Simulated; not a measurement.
# Simulated STM of Al(100)-(2x1) missing row, part 2 of 3

Aim: Tersoff-Hamann images and vacuum spectra of Al(100)-(2x1) missing row.

Plane-wave DFT, PBE, built-in PAW (the session's first sound run).

So far, work function, upper face (eV): step 2 (relaxation) 4.33.

## 3. Band densities for the images

This step: plane-wave DFT, PBE, built-in PAW; Tersoff-Hamann images.

In the Tersoff-Hamann model the current follows the density of the states between the Fermi level and the bias, at the tip's place. That density is a faint tail, so the mesh is dense, empty bands are added and converged tightly, and narrow windows give the spectrum.

input.yaml

```yaml
crystal:
  lattice:
    - [5.7275649276, 0.0, 0.0]
    - [0.0, 2.8637824638, 0.0]
    - [0.0, 0.0, 23.075]
  atoms:
    - { symbol: Al, position: [0.25, 0.5, 0.3683640303] }
    - { symbol: Al, position: [0.75, 0.5, 0.3683640303] }
    - { symbol: Al, position: [0.0, 0.0, 0.4561213434] }
    - { symbol: Al, position: [0.5, 0.0, 0.4561213434] }
    - { symbol: Al, position: [0.257965502, 0.5, 0.5472860354] }
    - { symbol: Al, position: [0.742034498, 0.5, 0.5472860354] }
    - { symbol: Al, position: [0.0, 0.0, 0.6305606617] }
kpoints:
  mp_grid: { grid: [10, 20, 1] }
hamiltonian:
  xc: pbe
scf:
  occupations: { method: fermi_dirac, width: 0.05 }
  convergence: { dr2_threshold: 1.0e-09 }
  n_extra_bands: 17
efield:
  axis: 3
  dipole_correction: true
  ramp_position: 0.97
  ramp_width: 0.06
output:
  band_densities:
    - { e_range: [-0.3, 0] }
    - { e_range: [-1.0, 0] }
    - { e_range: [-2.0, 0] }
    - { e_range: [0, 0.3] }
    - { e_range: [0, 1.0] }
    - { e_range: [0, 2.0] }
    - { e_range: [-2.0, -1.8] }
    - { e_range: [-1.8, -1.6] }
    - { e_range: [-1.6, -1.4] }
    - { e_range: [-1.4, -1.2] }
    - { e_range: [-1.2, -1.0] }
    - { e_range: [-1.0, -0.8] }
    - { e_range: [-0.8, -0.6] }
    - { e_range: [-0.6, -0.4] }
    - { e_range: [-0.4, -0.2] }
    - { e_range: [-0.2, 0.0] }
    - { e_range: [0.0, 0.2] }
    - { e_range: [0.2, 0.4] }
    - { e_range: [0.4, 0.6] }
    - { e_range: [0.6, 0.8] }
    - { e_range: [0.8, 1.0] }
    - { e_range: [1.0, 1.2] }
    - { e_range: [1.2, 1.4] }
    - { e_range: [1.4, 1.6] }
    - { e_range: [1.6, 1.8] }
    - { e_range: [1.8, 2.0] }
  band_residual_tolerance: 0.0001
  dos: { projected: true, e_range: [-5, 4] }
  write_potential: true
  write_density: true
  volumetric_format: npy
```

On the command line:

```sh
$ dft run input.yaml --threads 2 --pin off --max-ram 3072MiB --backend cpu --events-out ev --progress --plain --runs-dir out
```

Numbers of over 12 decimals in the logs are rounded to 6 here.

Output:

```text
[...]
Crystal: 7 atoms, lattice volume = 378.488 Å³
Basis set: ecut = 420 eV, 7423 PW (Γ)
Bands: 28, of which v1, the nominal top of the filled ones, is band 11 counted from 1 (10 counted from 0)
Symmetry: 4 space group operations
[...]
k-points: 66 of 200
[...]
SCF iter   1: F=—  HF=-3760.308876 eV  |F-HF|=—  |Δ(HF+E_count)|=         —  Δρ=1.25e-3  dr2=8.10e-2  ethr=1.77e-3  p=-0.012 e·Å  D=-5.58e-3 V/Å  ΔV_dip=0.13 eV  dr2_dipole=2.46e-2  V_vac-E_F(+/−)=4.33/4.20 eV  ⟨swp⟩=8.5  Hψ=12006  notcnv=0  defer=290
[...]
SCF iter   8: F=-3760.304619 eV  HF=-3760.304619 eV  |F-HF|=2.21e-10  |Δ(HF+E_count)|=   2.30e-9  Δρ=1.20e-7  dr2=1.18e-10  ethr=4.76e-12  p=0.003 e·Å  D=1.50e-3 V/Å  ΔV_dip=-0.03 eV  dr2_dipole=1.54e-12  V_vac-E_F(+/−)=4.37/4.40 eV  ⟨swp⟩=22.2  Hψ=14881  notcnv=0
SCF 1 converged in 8 iterations: F = -3760.304619 eV  dr2 = 1.18e-10
[...]
SCF converged after 8 iterations
Free energy (F): -3760.304619 eV
[...]
Internal energy: -3760.269366 eV  (E = F + TS)
E sigma→0 (E₀):  -3760.286993 eV
Entropy (-TS):   -0.035254 eV (-5.036 meV/atom)
Fermi energy:    -0.566412 eV
Dipole field:    D = 0.001502 V/Å  (p = 0.003142 e·Å, saw-weighted, corrected)
Work function:   Φ+ = 4.3663 eV   Φ− = 4.4010 eV
[...]
--- Band table (eV; the first three rows and the last of 66) ---
  k-point 0: bands = [... 7 lower, -3.9478, -2.3421, -1.8582, -1.1097, 0.2500, 1.4218, 1.7784, 3.0952, ... 13 higher]
  k-point 1: bands = [... 7 lower, -3.9052, -2.2996, -1.8161, -1.0679, 0.2918, 1.4625, 1.8203, 3.1358, ... 13 higher]
  k-point 2: bands = [... 7 lower, -3.7776, -2.1722, -1.6901, -0.9427, 0.4169, 1.5793, 1.9439, 2.9816, ... 13 higher]
  k-point 65: bands = [... 7 lower, -3.2849, -1.9470, -1.6043, -0.6248, -0.2094, 0.7369, 0.9858, 1.8018, ... 13 higher]
--- Band densities, each state counted as filled ---
  window                                       electrons  max residual (eV)  cut levels
  e_range: [-0.3, 0]                            1.130000             1.1e-5           0
  e_range: [-1, 0]                              3.350000             1.1e-5           0
  e_range: [-2, 0]                              6.460000             1.1e-5           0
  e_range: [0, 0.3]                             1.020000             4.3e-5           0
  e_range: [0, 1]                               3.290000             4.7e-5           0
  e_range: [0, 2]                               6.640000             4.7e-5           0
  e_range: [-2, -1.8]                           0.560000             5.8e-6           0
  e_range: [-1.8, -1.6]                         0.620000             5.7e-6           0
  e_range: [-1.6, -1.4]                         0.440000             5.8e-6           0
  e_range: [-1.4, -1.2]                         0.740000             6.1e-6           0
  e_range: [-1.2, -1]                           0.750000             6.8e-6           0
  e_range: [-1, -0.8]                           0.530000             5.8e-6           0
  e_range: [-0.8, -0.6]                         0.510000             6.1e-6           0
  e_range: [-0.6, -0.4]                         0.840000             5.9e-6           0
  e_range: [-0.4, -0.2]                         0.680000             5.6e-6           0
  e_range: [-0.2, 0]                            0.790000             1.1e-5           0
  e_range: [0, 0.2]                             0.780000             3.6e-5           0
  e_range: [0.2, 0.4]                           0.430000             4.7e-5           0
  e_range: [0.4, 0.6]                           0.590000             3.8e-5           0
  e_range: [0.6, 0.8]                           0.670000             2.7e-5           0
  e_range: [0.8, 1]                             0.820000             3.1e-5           0
  e_range: [1, 1.2]                             0.610000             3.9e-5           0
  e_range: [1.2, 1.4]                           0.740000             3.4e-5           0
  e_range: [1.4, 1.6]                           0.860000             3.4e-5           0
  e_range: [1.6, 1.8]                           0.590000             3.0e-5           0
  e_range: [1.8, 2]                             0.550000             2.7e-5           0
```

Run time: 72 s. Hardware: 2 threads of Arm Neoverse N1, shared host; peak memory 1.1 GiB; 2.3 min of CPU time.

This step gave:

* energy at zero smearing: -3760.2870 eV
* work function, upper face: 4.366 eV
* work function, lower face: 4.401 eV
* dipole along the normal: 0.003142 e·Å
* decay constant at -0.3 V: 1.146 Å⁻¹
* decay constant at -1 V: 1.174 Å⁻¹
* decay constant at -2 V: 1.192 Å⁻¹
* decay constant at +0.3 V: 1.156 Å⁻¹
* decay constant at +1 V: 1.104 Å⁻¹
* decay constant at +2 V: 1.056 Å⁻¹
* step between the vacuum levels: -0.03466 eV

Tip height over the top atom over a1 and a2. Constant current at the density 9.498e-05 e/Å^3, sample bias +1 V.

Ten even steps from '0' (2.90 Å) to '9' (3.76 Å):
```
99988654210124568899
99988653210123568899
99987653200023567899
99987653200023567899
99987653200023567899
99987653200023567899
99987653100013567899
99987653100013567899
99887653100013567889
99887653100013567889
99887653100013567889
99987653100013567899
99987653100013567899
99987653200023567899
99987653200023567899
99987653200023567899
99987653200023567899
99988653210123568899
99988654210124568899
99988654210124568899
```
Columns: a1 from 0 to 0.95; rows upwards: a2 from 0 to 0.95.

Tip height over the top atom over a1 and a2. Constant current at the density 2.195e-04 e/Å^3, sample bias +2 V.

Ten even steps from '_' (3.06 Å) to '@' (3.74 Å):
```
@@@@@@%%%%**++==::..__..::==++**%%%%@@@@
@@@@@@%%##**++--::..__..::--++**##%%@@@@
@@@@@@%%##**++--::..__..::--++**##%%@@@@
@@@@@@%%##**++--::..__..::--++**##%%@@@@
@@@@%%%%##**++--::______::--++**##%%%%@@
@@%%%%####**==--..______..--==**####%%%%
%%%%%%##**++==--..______..--==++**##%%%%
%%%%%%##**++==--..______..--==++**##%%%%
%%%%####**++==::..______..::==++**####%%
%%%%####**++==::..______..::==++**####%%
%%%%####**++==::..______..::==++**####%%
%%%%%%##**++==--..______..--==++**##%%%%
%%%%%%##**++==--..______..--==++**##%%%%
@@%%%%####**==--..______..--==**####%%%%
@@@@%%%%##**++--::______::--++**##%%%%@@
@@@@@@%%##**++--::..__..::--++**##%%@@@@
@@@@@@%%##**++--::..__..::--++**##%%@@@@
@@@@@@%%##**++--::..__..::--++**##%%@@@@
@@@@@@%%%%**++==::..__..::==++**%%%%@@@@
@@@@@@%%%%**++==::..__..::==++**%%%%@@@@
```
Columns: a1 from 0 to 0.95; rows upwards: a2 from 0 to 0.95.

Tip height over the top atom over a1 and a2. Constant current at the density 9.588e-05 e/Å^3, sample bias -1 V.

Values in Å, 12 rows by 16 columns, each cell a mean:
```
3.78 3.76 3.70 3.60 3.45 3.27 3.06 2.85 2.76 2.88 3.09 3.30 3.50 3.62 3.71 3.76
3.77 3.75 3.69 3.60 3.44 3.26 3.05 2.84 2.75 2.88 3.08 3.29 3.49 3.62 3.70 3.76
3.77 3.74 3.68 3.59 3.43 3.25 3.04 2.83 2.74 2.87 3.07 3.28 3.48 3.61 3.70 3.75
3.76 3.73 3.67 3.58 3.42 3.24 3.02 2.82 2.73 2.85 3.06 3.27 3.47 3.60 3.69 3.74
3.75 3.73 3.67 3.57 3.41 3.23 3.01 2.81 2.72 2.84 3.05 3.26 3.46 3.59 3.68 3.73
3.75 3.72 3.66 3.57 3.41 3.22 3.01 2.80 2.71 2.84 3.05 3.26 3.46 3.59 3.68 3.73
3.75 3.72 3.67 3.57 3.41 3.22 3.01 2.81 2.72 2.84 3.05 3.26 3.46 3.59 3.68 3.73
3.75 3.73 3.67 3.58 3.41 3.23 3.02 2.81 2.72 2.85 3.06 3.27 3.47 3.59 3.68 3.74
3.76 3.74 3.68 3.59 3.42 3.24 3.03 2.83 2.74 2.86 3.07 3.28 3.48 3.60 3.69 3.75
3.77 3.75 3.69 3.60 3.44 3.26 3.04 2.84 2.75 2.87 3.08 3.29 3.49 3.61 3.70 3.76
3.78 3.75 3.70 3.60 3.44 3.26 3.05 2.85 2.76 2.88 3.09 3.30 3.49 3.62 3.71 3.76
3.78 3.76 3.70 3.61 3.45 3.27 3.06 2.85 2.76 2.89 3.09 3.30 3.50 3.62 3.71 3.76
```
Columns: a1 from 0 to 0.95; rows upwards: a2 from 0 to 0.95.

Tip height over the top atom over a1 and a2. Constant current at the density 1.395e-04 e/Å^3, sample bias -2 V.

Ten even steps from '_' (2.71 Å) to '@' (3.78 Å):
```
@@@@@@%%%%##++==::..__..::==++##%%%%@@@@
@@@@@@%%%%##++==::..__..::==++##%%%%@@@@
@@@@@@%%%%##++==::..__..::==++##%%%%@@@@
@@@@@@%%%%##++==::______::==++##%%%%@@@@
@@@@@@%%%%**++==::______::==++**%%%%@@@@
@@@@@@%%##**++==::______::==++**##%%@@@@
@@@@@@%%##**++--::______::--++**##%%@@@@
@@@@@@%%##**++--::______::--++**##%%@@@@
@@@@@@%%##**++--::______::--++**##%%@@@@
@@@@@@%%##**++--::______::--++**##%%@@@@
@@@@@@%%##**++--::______::--++**##%%@@@@
@@@@@@%%##**++--::______::--++**##%%@@@@
@@@@@@%%##**++--::______::--++**##%%@@@@
@@@@@@%%##**++==::______::==++**##%%@@@@
@@@@@@%%%%**++==::______::==++**%%%%@@@@
@@@@@@%%%%##++==::______::==++##%%%%@@@@
@@@@@@%%%%##++==::..__..::==++##%%%%@@@@
@@@@@@%%%%##++==::..__..::==++##%%%%@@@@
@@@@@@%%%%##++==::..__..::==++##%%%%@@@@
@@@@@@%%%%##++==::..__..::==++##%%%%@@@@
```
Columns: a1 from 0 to 0.95; rows upwards: a2 from 0 to 0.95.

Density over a1 and a2. Constant height 3.5 Å over the top atom, sample bias -2 V.

Values in units of 1e-4 e/Å³, 12 rows by 16 columns, each cell a mean:
```
2.8 2.6 2.3 1.8 1.2 0.9 0.6 0.4 0.4 0.4 0.6 0.9 1.4 1.9 2.3 2.7
2.8 2.6 2.2 1.8 1.2 0.8 0.6 0.4 0.4 0.4 0.6 0.9 1.4 1.8 2.3 2.6
2.7 2.5 2.2 1.7 1.2 0.8 0.6 0.4 0.4 0.4 0.6 0.9 1.3 1.8 2.2 2.6
2.6 2.5 2.1 1.7 1.2 0.8 0.6 0.4 0.4 0.4 0.6 0.9 1.3 1.8 2.2 2.5
2.6 2.4 2.1 1.7 1.2 0.8 0.6 0.4 0.4 0.4 0.6 0.9 1.3 1.7 2.1 2.5
2.5 2.4 2.1 1.6 1.1 0.8 0.6 0.4 0.4 0.4 0.6 0.9 1.3 1.7 2.1 2.4
2.6 2.4 2.1 1.6 1.2 0.8 0.6 0.4 0.4 0.4 0.6 0.9 1.3 1.7 2.1 2.4
2.6 2.4 2.1 1.7 1.2 0.8 0.6 0.4 0.4 0.4 0.6 0.9 1.3 1.7 2.2 2.5
2.7 2.5 2.2 1.7 1.2 0.8 0.6 0.4 0.4 0.4 0.6 0.9 1.3 1.8 2.2 2.5
2.7 2.6 2.2 1.8 1.2 0.8 0.6 0.4 0.4 0.4 0.6 0.9 1.4 1.8 2.3 2.6
2.8 2.6 2.3 1.8 1.2 0.9 0.6 0.4 0.4 0.4 0.6 0.9 1.4 1.9 2.3 2.7
2.8 2.6 2.3 1.8 1.2 0.9 0.6 0.4 0.4 0.4 0.6 0.9 1.4 1.9 2.3 2.7
```
Columns: a1 from 0 to 0.95; rows upwards: a2 from 0 to 0.95.

Table of local density of states 4 A over the top atom by energy, zero at the Fermi level; values in e/(Å³ eV):

```csv
energy (eV),mean over the cell,over Al (atom 7)
-1.90,3.3e-6,5.6e-6
-1.70,4.7e-6,9.3e-6
-1.50,5.3e-6,1.0e-5
-1.30,2.2e-5,3.9e-5
-1.10,2.9e-5,5.5e-5
-0.90,2.2e-5,4.2e-5
-0.70,1.1e-5,2.3e-5
-0.50,4.9e-5,9.7e-5
-0.30,3.1e-5,5.8e-5
-0.10,3.5e-5,5.9e-5
0.10,3.1e-5,5.6e-5
0.30,2.4e-5,4.0e-5
0.50,2.4e-5,4.3e-5
0.70,3.8e-5,5.6e-5
0.90,4.2e-5,7.3e-5
1.10,2.4e-5,4.1e-5
1.30,4.4e-5,8.4e-5
1.50,4.7e-5,7.6e-5
1.70,4.4e-5,4.4e-5
1.90,6.5e-5,8.0e-5
```

States from 0 to 2 eV. Planar mean of the window's density against height over the top atom:

| height over the top atom (Å) | planar mean of the window's density (e/Å³) |
| --- | --- |
| 1.50 | 0.0123 |
| 1.75 | 0.00784 |
| 2.00 | 0.00485 |
| 2.25 | 0.00294 |
| 2.50 | 0.00177 |
| 2.75 | 0.00105 |
| 3.00 | 6.3e-4 |
| 3.25 | 3.7e-4 |
| 3.50 | 2.2e-4 |
| 3.75 | 1.3e-4 |
| 4.00 | 7.6e-5 |
| 4.25 | 4.5e-5 |
| 4.50 | 2.6e-5 |
| 4.75 | 1.6e-5 |
| 5.00 | 9.2e-6 |
| 5.25 | 5.5e-6 |
| 5.50 | 3.3e-6 |
| 5.75 | 1.9e-6 |
| 6.00 | 1.2e-6 |
| 6.25 | 7.0e-7 |
| 6.50 | 4.2e-7 |
| 6.75 | 2.5e-7 |
| 7.00 | 1.5e-7 |

Projected DOS per atom over height of the atomic layer and energy from the Fermi level. Layers: Al2 Al2 Al2 Al from below.

Values in states/eV, 22 rows by 4 columns, each cell a mean:
```
0.57 0.53 0.56 0.70
0.50 0.52 0.48 0.63
0.53 0.48 0.46 0.70
0.49 0.46 0.46 0.51
0.54 0.53 0.46 0.62
0.45 0.40 0.37 0.57
0.54 0.41 0.45 0.68
0.49 0.47 0.41 0.50
0.46 0.30 0.37 0.58
0.58 0.40 0.54 0.60
0.50 0.40 0.42 0.59
0.49 0.30 0.42 0.60
0.53 0.32 0.41 0.71
0.48 0.39 0.42 0.45
0.42 0.32 0.37 0.39
0.41 0.38 0.38 0.39
0.47 0.39 0.42 0.52
0.35 0.31 0.34 0.34
0.41 0.34 0.37 0.40
0.33 0.33 0.36 0.26
0.27 0.29 0.31 0.23
0.24 0.28 0.27 0.22
```
Columns: height of the atomic layer (Å) from 8.5 to 14.6; rows upwards: energy from the Fermi level (eV) from -4.97 to 3.92.

Band density in the ca plane at fractional y = 0.500, with atoms of Al within 0.2 Å of it.

Ten steps, logarithmic in the rise over the least value, from '0' (0.00 × 1e-2 Å⁻³) to '9' (1.51 × 1e-2 Å⁻³), each cell a mean:
```
00000123568999988999888889998888887653210000
00000123568999888888888889999888887643210000
00000123568997678887778877899887776542110000
00000123568986578877678865689877665432100000
00000013468997678887778876788776544321100000
00000013467899888888888888998765433211000000
00000012457899988888887789998754332210000000
00000012457899988899887789988754332110000000
00000012467899988888888889998765432211000000
00000013467998788887788877898765543221000000
00000123568986578887778865689876654322100000
00000123568996578887678876799877765432100000
00000123568998789887788988999888876543110000
00000123568999988888888889998888887643210000
00000123568999988999888889998888987653210000
```
Columns run along c (16.0 Å, from fractional 0.15 to 0.85 of the cell), rows up along a (5.7 Å). Atoms in or near the plane, at fractional coordinates: Al at (0.37, 0.25), Al at (0.37, 0.75), Al at (0.55, 0.26), Al at (0.55, 0.74).

Band density in the ca plane at fractional y = 0.500, with atoms of Al within 0.2 Å of it.

Ten steps, logarithmic in the rise over the least value, from '0' (0.00 × 1e-2 Å⁻³) to '9' (4.25 × 1e-2 Å⁻³), each cell a mean:
```
00000123467899999988888889998789987653210000
00000123568999999888888998998888887643210000
00000123578998788887789977899877776542100000
00000123578996678887789866799876655432100000
00000123568998778887788877899765543321000000
00000113468999889888888999998764432210000000
00000013467899988998888899998754322110000000
00000013467899988999888899998754321100000000
00000013467899988988888999998754322110000000
00000123568998889888888988998765433211000000
00000123578997678887788876799866554321100000
00000123578997678887789876799877765432100000
00000123568999889888889988899878876543110000
00000123568999999888888999998888887653210000
00000123467899999988888889988789988653210000
```
Columns run along c (16.0 Å, from fractional 0.15 to 0.85 of the cell), rows up along a (5.7 Å). Atoms in or near the plane, at fractional coordinates: Al at (0.37, 0.25), Al at (0.37, 0.75), Al at (0.55, 0.26), Al at (0.55, 0.74).

Band density in the ca plane at fractional y = 0.500, with atoms of Al within 0.2 Å of it.

Ten steps, logarithmic in the rise over the least value, from '0' (0.000 Å⁻³) to '9' (0.081 Å⁻³), each cell a mean:
```
00000013467899999988888899988889987643210000
00000013467999999888888999998888877542100000
00000123568998788887788877899887766432100000
00000123568997678877788866799876654321100000
00000123568998788887788877899865543221000000
00000013467999999888888999998765432110000000
00000013467899999998888999998754321100000000
00000013467899999999888999998654321100000000
00000013467899999988888999998754322110000000
00000013468998889888888988898765433211000000
00000123568997678887788876799876554321000000
00000123568997678877788876799877765432100000
00000013468998888888888988899888876542100000
00000013467899999888888999998888887643110000
00000012457899999999888889988789987643210000
```
Columns run along c (16.0 Å, from fractional 0.15 to 0.85 of the cell), rows up along a (5.7 Å). Atoms in or near the plane, at fractional coordinates: Al at (0.37, 0.25), Al at (0.37, 0.75), Al at (0.55, 0.26), Al at (0.55, 0.74).

By hand: a state at energy E under a flat barrier decays with κ = 0.512 √(barrier in eV) Å⁻¹. For the window at +0.3 V the mean barrier is 4.37 − (+0.15) = 4.22 eV, so κ = 1.05 Å⁻¹ for states at the zone centre; the fit gives 1.16 Å⁻¹. It is larger, as for states with momentum along the surface, which decay faster.

Over the biases and setpoints the corrugation runs from 0.67 to 1.1 Å.

(Continued in part 3 of 3.)

[Logs are printed without paths, hosts, clocks, repeated set-up lines and the standing remarks that a program may print on its own settings, such as how far it seeks lower states.]

[Hosts, paths, dates, database ids (printed as entryN), source tags and the programs' standing remarks are cut or masked in the printed files.]
